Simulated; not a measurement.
Rows from a G0W0 calculation on Al5InSb5As (zincblende [001] superlattice) (G0W0 on PBEsol, plane waves, PAW; PAW set soft_1; 4×4×2 mesh, 1447 empty bands, screening to 150 eV, PAW set soft_1 files), in eV. Spin-orbit coupling is left out.

| row | k | band | start | Σx | Σc at the solution | Vxc |
| --- | --- | --- | --- | --- | --- | --- |
| A | (0.000, -0.500, -0.500) | v1 | 5.487 | -14.597 | 1.221 | -12.826 |
| B | Γ | c2 | 7.577 | -6.561 | -3.726 | -10.351 |
| C | Γ | v1 | 6.459 | -14.701 | 0.726 | -13.469 |
| D | Γ | c1 | 7.275 | -8.626 | -3.545 | -12.291 |
| E | (0.000, -0.500, -0.500) | c2 | 7.732 | -8.070 | -3.679 | -11.882 |
| F | (0.000, -0.500, -0.500) | c1 | 7.282 | -8.796 | -3.536 | -12.440 |

Give the quasiparticle energies and the shift of each level.

The quasiparticle equation reads E = start + Σx + Σc(E) − Vxc.

| row | E (eV) | shift (eV) |
| --- | --- | --- |
| A | 4.938 | −0.549 |
| B | 7.641 | +0.064 |
| C | 5.953 | −0.506 |
| D | 7.395 | +0.120 |
| E | 7.864 | +0.132 |
| F | 7.390 | +0.108 |

The gap over the computed points goes from 0.82 eV to 1.44 eV.

Limits: not at the basis limit; no spin-orbit coupling; coarse k mesh.

The run (G0W0, PBEsol, Al5InSb5As, 12 atoms, k-mesh 4×4×2, cutoff 420 eV, 1447 empty bands, screening cutoff 150 eV, contour deformation) took 5.4 min on 1 × NVIDIA H100 80GB HBM3 (shared by up to 6 runs) with 3 threads of AMD EPYC 7R13 (Zen 3), shared host.

[Runs of the session that timed out or met a known fault of the program may be left out.]

[Cells called generated may have been cut or substituted from an entry of the Crystallography Open Database or the Materials Project.]

[Hosts, paths, dates, database ids (printed as entryN), source tags and the programs' standing remarks are cut or masked in the printed files.]
